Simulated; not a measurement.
# Simulated STM of Cr monolayer on Ru(0001), started antiferromagnetic, part 2 of 5

What would an STM show on Cr monolayer on Ru(0001), started antiferromagnetic at several biases?

Plane-wave DFT, PBE, built-in PAW (the session's first sound run).

So far, work function, upper face (eV): step 2 (relaxing the slab) 4.70.

## Step 3: Images and spectra

This step: plane-wave DFT, PBE, built-in PAW; Tersoff-Hamann images.

In the Tersoff-Hamann model the current follows the density of the states between the Fermi level and the bias, at the tip's place. That density is a faint tail, so the mesh is dense, empty bands are added and converged tightly, and narrow windows give the spectrum.

File input.yaml:

```yaml
crystal:
  lattice:
    - [5.4, 0.0, 0.0]
    - [1.35, 2.3382685902, 0.0]
    - [0.0, 0.0, 25.4920843836]
  atoms:
    - { symbol: Ru, position: [0.0, 0.0, 0.3334368376] }
    - { symbol: Ru, position: [0.5, 0.0, 0.3334368376] }
    - { symbol: Ru, position: [0.33333333, 0.66666667, 0.4173217003] }
    - { symbol: Ru, position: [0.83333333, 0.66666667, 0.4173217003] }
    - { symbol: Ru, position: [-0.0003879293, 0.0003879293, 0.5008725578] }
    - { symbol: Ru, position: [0.4996120701, 0.0003879299, 0.5008725577] }
    - { symbol: Ru, position: [0.3349813136, 0.6650186864, 0.5870267104] }
    - { symbol: Ru, position: [0.8349813126, 0.6650186874, 0.5870267099] }
    - { symbol: Cr, position: [-0.0039829508, 0.0039829508, 0.6679271277], spin: 3.0 }
    - { symbol: Cr, position: [0.4960170493, 0.0039829507, 0.6679271286], spin: -3.0 }
magnetization:
  spin_polarized: true
kpoints:
  mp_grid: { grid: [12, 24, 1] }
hamiltonian:
  xc: pbe
scf:
  occupations: { method: fermi_dirac, width: 0.05 }
  convergence: { dr2_threshold: 1.0e-09 }
  n_extra_bands: 22
efield:
  axis: 3
  dipole_correction: true
  ramp_position: 0.97
  ramp_width: 0.06
output:
  band_densities:
    - { e_range: [-0.05, 0] }
    - { e_range: [-0.4, 0] }
    - { e_range: [-1.2, 0] }
    - { e_range: [0, 0.05] }
    - { e_range: [0, 0.4] }
    - { e_range: [0, 1.2] }
    - { e_range: [-2.0, -1.8] }
    - { e_range: [-1.8, -1.6] }
    - { e_range: [-1.6, -1.4] }
    - { e_range: [-1.4, -1.2] }
    - { e_range: [-1.2, -1.0] }
    - { e_range: [-1.0, -0.8] }
    - { e_range: [-0.8, -0.6] }
    - { e_range: [-0.6, -0.4] }
    - { e_range: [-0.4, -0.2] }
    - { e_range: [-0.2, 0.0] }
    - { e_range: [0.0, 0.2] }
    - { e_range: [0.2, 0.4] }
    - { e_range: [0.4, 0.6] }
    - { e_range: [0.6, 0.8] }
    - { e_range: [0.8, 1.0] }
    - { e_range: [1.0, 1.2] }
    - { e_range: [1.2, 1.4] }
    - { e_range: [1.4, 1.6] }
    - { e_range: [1.6, 1.8] }
    - { e_range: [1.8, 2.0] }
  band_residual_tolerance: 0.0001
  dos: { projected: true, e_range: [-5, 4] }
  write_potential: true
  write_density: true
  volumetric_format: npy
```

On the command line:

```sh
$ dft run input.yaml --threads 8 --pin off --max-ram 12288MiB --backend cpu --events-out ev --progress --plain --runs-dir out
```

Numbers of over 12 decimals in the logs are rounded to 6 here.

The program printed:

```text
[...]
Crystal: 10 atoms, lattice volume = 321.880 Å³
Basis set: ecut = 420 eV, 6291 PW (Γ)
Bands: 100, of which v1, the nominal top of the filled ones, is band 78 counted from 1 (77 counted from 0)
Symmetry: 2 space group operations
k-points: 85 of 288 (time reversal used)
[...]
Starting moments: Σ|m| = 6 μB on 2 of 10 sites
[...]
SCF iter   1: F=—  HF=-53789.082499 eV  |F-HF|=—  |Δ(HF+E_count)|=         —  Δρ=5.74e-2 (↑5.74e-2 ↓5.74e-2)  dr2=4.98e1  dr2_m=3.88e0  M=0.001 μB ∫|m|=2.668 μB  β_m=0.30  ethr=3.10e-3  p=-0.000 e·Å  D=-5.14e-7 V/Å  ΔV_dip=0.00 eV  dr2_dipole=5.59e0  V_vac-E_F(+/−)=6.05/6.05 eV  ⟨swp⟩=7.5  Hψ=68351  notcnv=0  defer=360
[...]
SCF iter  23: F=-53780.168452 eV  HF=-53780.168452 eV  |F-HF|=3.06e-10  |Δ(HF+E_count)|=  8.00e-11  Δρ=7.86e-8 (↑7.50e-8 ↓7.86e-8)  dr2=3.03e-10  dr2_m=4.79e-12  M=-0.000 μB ∫|m|=5.514 μB  ethr=1.00e-12  p=0.025 e·Å  D=1.42e-2 V/Å  ΔV_dip=-0.36 eV  dr2_dipole=9.81e-11  V_vac-E_F(+/−)=4.71/5.08 eV  ⟨swp⟩=2.3  Hψ=22688  notcnv=0
SCF 1 converged in 23 iterations: F = -53780.168452 eV  dr2 = 3.03e-10
[...]
SCF iter   1: F=—  HF=-53780.168452 eV  |F-HF|=—  |Δ(HF+E_count)|=         —  Δρ=8.21e-8 (↑7.98e-8 ↓8.21e-8)  dr2=3.51e-10  dr2_m=5.01e-12  M=-0.000 μB ∫|m|=5.514 μB  ethr=1.00e-12  p=0.025 e·Å  D=1.42e-2 V/Å  ΔV_dip=-0.36 eV  dr2_dipole=1.02e-10  V_vac-E_F(+/−)=4.71/5.08 eV  ⟨swp⟩=1.5  Hψ=65340  notcnv=0
efield: sawtooth ramp at fractional position 0.9700 (kept from the solve that this one continues, or follows in the run), width 0.0600; the density the first Hamiltonian is built on has a dipole p = 0.025 e·Å; the dipole correction subtracts the counter field D = 1.42e-2 V/Å, which shifts the + side's vacuum level by -0.36 eV against the − side's; the planar-averaged density in the ramp window peaks in size at 6.5e-6 e/Å³
[...]
SCF iter   2: F=—  HF=-53780.168452 eV  |F-HF|=—  |Δ(HF+E_count)|=   6.36e-8  Δρ=6.14e-6 (↑6.06e-6 ↓6.14e-6)  dr2=8.80e-6  dr2_m=4.81e-9  M=0.000 μB ∫|m|=5.514 μB  β_m=0.30  ethr=1.00e-12  p=0.025 e·Å  D=1.42e-2 V/Å  ΔV_dip=-0.36 eV  dr2_dipole=4.99e-6  V_vac-E_F(+/−)=4.71/5.08 eV  ⟨swp⟩=4.9  Hψ=39081  notcnv=0
[...]
SCF iter   5: F=-53780.168452 eV  HF=-53780.168452 eV  |F-HF|=3.64e-10  |Δ(HF+E_count)|=   3.59e-9  Δρ=3.30e-7 (↑3.15e-7 ↓3.30e-7)  dr2=8.89e-10  dr2_m=2.42e-10  M=0.000 μB ∫|m|=5.514 μB  ethr=1.00e-12  p=0.025 e·Å  D=1.42e-2 V/Å  ΔV_dip=-0.36 eV  dr2_dipole=1.76e-10  V_vac-E_F(+/−)=4.71/5.08 eV  ⟨swp⟩=1.3  Hψ=40184  notcnv=0
SCF 2 converged in 5 iterations: F = -53780.168452 eV  dr2 = 8.89e-10
WARN: the run takes no state from an SCF towards the filling of the open d shells in which the orbitals that avoid the neighbouring atoms hold both spins ahead of the others, with the run's symmetry operations kept: the memory left no room for the minimisation of its SCF, so that no field was tried
[...]
NSCF: frozen V_eff on 64 k-points
[...]
SCF converged after 23 iterations
an eigenvalue changed by more than its tolerance at an iteration that met the thresholds in force, so the SCF went on 2 times, its first undamped step at iteration 18: the last check found none over its tolerance
Magnetization: -0.0000 μB (78.0000 up, 78.0000 down)
Absolute magnetization: 5.5187 μB (∫|ρ↑−ρ↓|, with the PAW one-centre terms)
[...]
Per-site moments (μB) at R_I (Å): [(0.00885999, 1.091587), (-0.00885998, 1.091587), (0.022167, 1.088530), (-0.022167, 1.088530), (-0.019798, 1.088530), (0.019798, 1.088530), (0.032061, 1.063163), (-0.032061, 1.063163), (2.278849, 1.063163), (-2.278849, 1.063163)]
Free energy (F): -53780.168452 eV
[...]
Internal energy: -53780.080332 eV  (E = F + TS)
E sigma→0 (E₀):  -53780.124392 eV
Entropy (-TS):   -0.088120 eV (-8.812 meV/atom)
Fermi energy:    6.539334 eV
Dipole field:    D = 0.014191 V/Å  (p = 0.025244 e·Å, saw-weighted, corrected)
Work function:   Φ+ = 4.7138 eV   Φ− = 5.0756 eV
[...]
--- Band table (eV; the first three rows and the last of 170) ---
  k-point 0 ↑: bands = [... 74 lower, 6.0904, 6.2772, 6.5418, 6.6414, 6.7375, 7.0028, 7.1021, 7.2457, ... 18 higher]
  k-point 1 ↑: bands = [... 74 lower, 6.0453, 6.2434, 6.5204, 6.5516, 6.6710, 6.9691, 7.0214, 7.1456, ... 18 higher]
  k-point 2 ↑: bands = [... 74 lower, 5.9361, 6.1356, 6.3181, 6.4062, 6.5736, 6.6631, 6.9425, 6.9712, ... 18 higher]
  k-point 84 ↓: bands = [... 74 lower, 5.8505, 6.1553, 6.6431, 6.6587, 6.7647, 6.9645, 7.0837, 7.6520, ... 18 higher]
--- Band densities, each state counted as filled ---
  window                                       electrons  max residual (eV)  cut levels
  e_range: [-0.05, 0]                0.239583 + 0.239583             3.7e-6           0
  e_range: [-0.4, 0]                 2.354167 + 2.354167             3.7e-6           0
  e_range: [-1.2, 0]                 7.892361 + 7.892361             3.7e-6           0
  e_range: [0, 0.05]                 0.364583 + 0.364583             5.8e-6           0
  e_range: [0, 0.4]                  2.409722 + 2.409722             1.6e-5           0
  e_range: [0, 1.2]                  7.465278 + 7.465278             5.0e-5           0
  e_range: [-2, -1.8]                1.729167 + 1.729167             2.9e-6           0
  e_range: [-1.8, -1.6]              1.572917 + 1.572917             2.9e-6           0
  e_range: [-1.6, -1.4]              1.270833 + 1.270833             2.9e-6           0
  e_range: [-1.4, -1.2]              1.579861 + 1.579861             2.9e-6           0
  e_range: [-1.2, -1]                1.465278 + 1.465278             2.9e-6           0
  e_range: [-1, -0.8]                1.312500 + 1.312500             2.9e-6           0
  e_range: [-0.8, -0.6]              1.461806 + 1.461806             2.9e-6           0
  e_range: [-0.6, -0.4]              1.298611 + 1.298611             2.9e-6           0
  e_range: [-0.4, -0.2]              1.395833 + 1.395833             2.9e-6           0
  e_range: [-0.2, 0]                 0.958333 + 0.958333             3.7e-6           0
  e_range: [0, 0.2]                  1.131944 + 1.131944             1.6e-5           0
  e_range: [0.2, 0.4]                1.277778 + 1.277778             1.5e-5           0
  e_range: [0.4, 0.6]                1.218750 + 1.218750             5.0e-5           0
  e_range: [0.6, 0.8]                1.489583 + 1.489583             5.0e-5           0
  e_range: [0.8, 1]                  0.857639 + 0.857639             4.4e-5           0
  e_range: [1, 1.2]                  1.489583 + 1.489583             4.5e-5           0
  e_range: [1.2, 1.4]                1.576389 + 1.576389             3.3e-5           0
  e_range: [1.4, 1.6]                1.458333 + 1.458333             3.5e-5           0
  e_range: [1.6, 1.8]                1.496528 + 1.496528             3.5e-5           0
  e_range: [1.8, 2]                  1.072917 + 1.072917             4.1e-5           0
```

Elapsed: 12 min, on 8 threads of Arm Neoverse N1, shared host; peak memory 5.5 GiB.

This step gave:

```
energy at zero smearing        : -53780.1244 eV
work function, upper face      : 4.714 eV
work function, lower face      : 5.076 eV
dipole along the normal        : 0.02524 e·Å
decay constant at -0.05 V      : 1.154 Å⁻¹
decay constant at -0.4 V       : 1.136 Å⁻¹
decay constant at -1.2 V       : 1.160 Å⁻¹
decay constant at +0.05 V      : 1.076 Å⁻¹
decay constant at +0.4 V       : 1.098 Å⁻¹
decay constant at +1.2 V       : 1.089 Å⁻¹
step between the vacuum levels : -0.3618 eV
```

Tip height over the top atom over a1 and a2. Constant current at the density 3.468e-04 e/Å^3, sample bias +0.05 V.

Ten even steps from '0' (2.487 Å) to '9' (2.515 Å):
```
12466654211246665421
12456543211245654321
13456542111345654211
13455432111345543211
13466431001346643100
13566431001356643100
13566531001356653100
13677531001367753100
14677641001467764100
14688742001468874200
14689752001468975200
14689863101468986310
14689974101468997410
13689974211368997421
13689985211368998521
13689985311368998531
13579985311357998531
13578875321357887532
13467775321346777532
12467764321246776432
```
Columns: a1 from 0 to 0.95; rows upwards: a2 from 0 to 0.95.

Tip height over the top atom over a1 and a2. Constant current at the density 3.468e-04 e/Å^3, sample bias +0.05 V, tip polarisation 0.4 along the up spin.

Values in Å, 12 rows by 16 columns, each cell a mean:
```
2.56 2.56 2.55 2.54 2.51 2.48 2.45 2.43 2.41 2.42 2.44 2.47 2.50 2.52 2.54 2.55
2.56 2.56 2.56 2.54 2.51 2.49 2.46 2.43 2.42 2.42 2.44 2.46 2.49 2.51 2.53 2.54
2.55 2.56 2.55 2.54 2.52 2.49 2.46 2.44 2.42 2.43 2.44 2.46 2.48 2.50 2.52 2.54
2.55 2.55 2.55 2.54 2.52 2.49 2.46 2.44 2.43 2.44 2.45 2.47 2.48 2.50 2.52 2.53
2.54 2.55 2.55 2.54 2.51 2.49 2.46 2.44 2.44 2.45 2.46 2.48 2.49 2.50 2.51 2.53
2.54 2.54 2.54 2.53 2.51 2.49 2.46 2.44 2.44 2.45 2.47 2.49 2.50 2.51 2.52 2.53
2.54 2.54 2.54 2.53 2.51 2.48 2.46 2.44 2.44 2.46 2.48 2.49 2.51 2.52 2.52 2.53
2.54 2.54 2.54 2.53 2.51 2.48 2.45 2.44 2.44 2.45 2.48 2.50 2.52 2.53 2.53 2.54
2.55 2.55 2.54 2.53 2.50 2.48 2.45 2.43 2.43 2.45 2.47 2.50 2.52 2.53 2.54 2.54
2.55 2.55 2.54 2.53 2.51 2.48 2.45 2.42 2.42 2.44 2.47 2.49 2.52 2.53 2.54 2.55
2.56 2.56 2.55 2.53 2.51 2.48 2.45 2.42 2.41 2.43 2.46 2.49 2.51 2.53 2.55 2.55
2.56 2.56 2.55 2.54 2.51 2.48 2.45 2.42 2.41 2.42 2.45 2.48 2.51 2.53 2.54 2.55
```
Columns: a1 from 0 to 0.95; rows upwards: a2 from 0 to 0.95.

Tip height over the top atom over a1 and a2. Constant current at the density 1.528e-05 e/Å^3, sample bias +0.05 V, tip polarisation 0.4 along the up spin.

Ten even steps from '0' (3.959 Å) to '9' (4.035 Å):
```
99987642100001346789
99987643100001346789
99987643100001346789
99987643100001346789
99987643100001346789
99987643210011346789
99987643210012346789
99987643210012346789
99987643210012346789
99987643210012346789
99987543110012346789
99987543110012356789
99987542100012356789
99987542100012356789
99987542100012356789
99987542100012356789
99987542100012356789
99987542100012356789
99987542100002346789
99987642100001346789
```
Columns: a1 from 0 to 0.95; rows upwards: a2 from 0 to 0.95.

Tip height over the top atom over a1 and a2. Constant current at the density 1.981e-03 e/Å^3, sample bias -0.4 V, tip polarisation 0.4 along the up spin.

Values in Å, 12 rows by 16 columns, each cell a mean:
```
2.59 2.59 2.57 2.54 2.50 2.47 2.44 2.42 2.42 2.42 2.44 2.46 2.49 2.52 2.55 2.57
2.58 2.58 2.57 2.55 2.51 2.47 2.44 2.42 2.42 2.42 2.44 2.45 2.48 2.51 2.54 2.57
2.58 2.58 2.57 2.55 2.51 2.48 2.45 2.43 2.42 2.42 2.44 2.45 2.48 2.51 2.54 2.56
2.57 2.57 2.56 2.54 2.51 2.48 2.45 2.43 2.42 2.43 2.44 2.46 2.48 2.51 2.54 2.56
2.57 2.57 2.56 2.54 2.51 2.48 2.45 2.43 2.42 2.43 2.44 2.46 2.49 2.51 2.53 2.55
2.56 2.56 2.55 2.53 2.50 2.47 2.45 2.43 2.42 2.43 2.44 2.46 2.49 2.51 2.54 2.55
2.56 2.56 2.54 2.52 2.49 2.47 2.45 2.43 2.42 2.43 2.44 2.46 2.49 2.52 2.54 2.56
2.57 2.56 2.54 2.52 2.49 2.46 2.44 2.43 2.42 2.43 2.44 2.46 2.49 2.52 2.55 2.56
2.57 2.56 2.55 2.52 2.48 2.46 2.44 2.42 2.42 2.43 2.44 2.46 2.49 2.52 2.55 2.57
2.58 2.57 2.55 2.52 2.48 2.46 2.43 2.42 2.42 2.43 2.44 2.46 2.49 2.53 2.55 2.57
2.59 2.58 2.56 2.53 2.49 2.46 2.43 2.42 2.42 2.42 2.44 2.46 2.49 2.52 2.55 2.58
2.59 2.58 2.57 2.54 2.50 2.46 2.43 2.42 2.41 2.42 2.44 2.46 2.49 2.52 2.55 2.58
```
Columns: a1 from 0 to 0.95; rows upwards: a2 from 0 to 0.95.

Density over a1 and a2. Constant height 4 Å over the top atom, sample bias +0.4 V, tip polarisation 0.4 along the up spin.

Ten even steps from '_' (6.33 × 1e-5 e/Å³) to '@' (7.56 × 1e-5 e/Å³):
```
@@@@%%##**==--..__________::--==**##%%@@
@@@@%%##**==--..__________..--==**##%%@@
@@@@%%##**==--::__________..--==**##%%@@
@@@@%%##**==--::..______....--==++##%%%%
@@%%%%##**==--::..______..::--==++**##%%
%%%%%%##**==--::..______..::--==++**##%%
%%%%%%##**==--::..______..::--==++**##%%
%%%%####++==--::..______..::--==++**##%%
%%%%##**++==--::..______..::--==****##%%
%%####**++==--::..____....::==++**####%%
%%####**++==--::..____....::==++**####%%
%%####**++==::....____....--==++**##%%%%
%%%%##**++==::..________..--==++**##%%%%
%%%%##**++==::..________..--==++##%%%%%%
@@%%##**++--::..________..::==++##%%%%@@
@@%%##**++==::..________..::==++##%%@@@@
@@%%%%**++==::..________..::==++##%%@@@@
@@@@%%##++==::..________..::==++##%%@@@@
@@@@%%##++==::..________..::--++**%%@@@@
@@@@%%##++==::..________..::--++**%%@@@@
```
Columns: a1 from 0 to 0.95; rows upwards: a2 from 0 to 0.95.

The local density of states 4 A over the top atom by energy, zero at the Fermi level; values in e/(Å³ eV):

```
energy (eV)  mean over the cell  over the first top atom  over the second top atom  over Cr (atom 9)  over Ru (atom 7)
      -1.90              7.1e-6                   6.6e-6                    6.6e-6            6.6e-6            7.3e-6
      -1.70              7.8e-6                   7.4e-6                    7.4e-6            7.4e-6            8.0e-6
      -1.50              1.1e-5                   1.0e-5                    1.0e-5            1.0e-5            1.1e-5
      -1.30              3.2e-5                   3.0e-5                    3.0e-5            3.0e-5            3.3e-5
      -1.10              2.8e-5                   2.7e-5                    2.7e-5            2.7e-5            2.9e-5
      -0.90              3.9e-5                   3.8e-5                    3.8e-5            3.8e-5            3.9e-5
      -0.70              4.9e-5                   4.8e-5                    4.8e-5            4.8e-5            5.0e-5
      -0.50              4.9e-5                   4.8e-5                    4.8e-5            4.8e-5            4.9e-5
      -0.30              2.0e-4                   2.0e-4                    2.0e-4            2.0e-4            2.0e-4
      -0.10              1.7e-4                   1.7e-4                    1.7e-4            1.7e-4            1.7e-4
      -0.03              1.1e-4                   1.1e-4                    1.1e-4            1.1e-4            1.1e-4
       0.03              3.1e-4                   3.0e-4                    3.0e-4            3.0e-4            3.1e-4
       0.10              2.0e-4                   2.0e-4                    2.0e-4            2.0e-4            2.0e-4
       0.30              1.5e-4                   1.5e-4                    1.5e-4            1.5e-4            1.5e-4
       0.50              7.7e-5                   7.8e-5                    7.8e-5            7.8e-5            7.7e-5
       0.70              6.6e-5                   6.7e-5                    6.7e-5            6.7e-5            6.6e-5
       0.90              3.2e-5                   3.3e-5                    3.3e-5            3.3e-5            3.2e-5
       1.10              6.7e-5                   6.8e-5                    6.8e-5            6.8e-5            6.6e-5
       1.30              9.0e-5                   9.0e-5                    9.0e-5            9.0e-5            9.0e-5
       1.50              1.2e-4                   1.3e-4                    1.3e-4            1.3e-4            1.2e-4
       1.70              2.1e-4                   2.1e-4                    2.1e-4            2.1e-4            2.1e-4
       1.90              2.3e-4                   2.4e-4                    2.4e-4            2.4e-4            2.3e-4
```

Table of spin polarisation of the vacuum states at 4 A by energy, zero at the Fermi level:

```
energy (eV)  mean over the cell  over the first top atom  over the second top atom  over Cr (atom 9)  over Ru (atom 7)
      -1.90             -4.9e-8                   0.0369                   -0.0369            0.0369            0.0782
      -1.70              1.4e-7                  -0.0177                    0.0177           -0.0177           -0.0686
      -1.50             -2.7e-9                   0.0531                   -0.0531            0.0531          -0.00364
      -1.30             -5.9e-8                   -0.127                     0.127            -0.127            -0.105
      -1.10             -1.7e-7                    0.147                    -0.147             0.147           -0.0322
      -0.90              8.3e-9                    0.227                    -0.227             0.227            -0.146
      -0.70              6.0e-8                    0.156                    -0.156             0.156            -0.153
      -0.50              1.2e-7                    0.227                    -0.227             0.227           -0.0313
      -0.30              1.7e-7                    0.287                    -0.287             0.287           -0.0555
      -0.10              9.3e-8                    0.306                    -0.306             0.306            -0.180
      -0.03              1.3e-7                    0.415                    -0.415             0.415            -0.170
       0.03              1.6e-7                    0.203                    -0.203             0.203           -0.0538
       0.10              2.5e-7                    0.237                    -0.237             0.237           -0.0702
       0.30             -5.0e-7                    0.199                    -0.199             0.199           -0.0821
       0.50             -2.4e-7                    0.235                    -0.235             0.235           -0.0374
       0.70              6.3e-7                    0.152                    -0.152             0.152            0.0390
       0.90              6.5e-7                    0.196                    -0.196             0.196            -0.201
       1.10              6.0e-7                    0.141                    -0.141             0.141           -0.0565
       1.30              2.8e-7                   0.0134                   -0.0134            0.0134             0.114
       1.50              1.9e-8                   -0.253                     0.253            -0.253             0.247
       1.70              1.2e-9                   -0.568                     0.568            -0.568             0.402
       1.90             -3.6e-8                   -0.556                     0.556            -0.556             0.204
```

States from 0 to 0.05 eV. Table of planar mean of the window's density by height over the top atom:

```
height over the top atom (Å)  planar mean of the window's density (e/Å³)
                        1.50                                     0.00215
                        1.75                                     0.00143
                        2.00                                      9.1e-4
                        2.25                                      5.7e-4
                        2.50                                      3.5e-4
                        2.75                                      2.1e-4
                        3.00                                      1.3e-4
                        3.25                                      7.5e-5
                        3.50                                      4.4e-5
                        3.75                                      2.6e-5
                        4.00                                      1.5e-5
                        4.25                                      8.9e-6
                        4.50                                      5.1e-6
                        4.75                                      3.0e-6
                        5.00                                      1.7e-6
                        5.25                                      9.7e-7
                        5.50                                      5.5e-7
                        5.75                                      3.1e-7
                        6.00                                      1.8e-7
                        6.25                                      1.0e-7
                        6.50                                      5.8e-8
                        6.75                                      3.3e-8
```

(Continued in part 3 of 5.)

[Logs are printed without paths, hosts, clocks, repeated set-up lines and the standing remarks that a program may print on its own settings, such as how far it seeks lower states.]

[Hosts, paths, dates, database ids (printed as entryN), source tags and the programs' standing remarks are cut or masked in the printed files.]
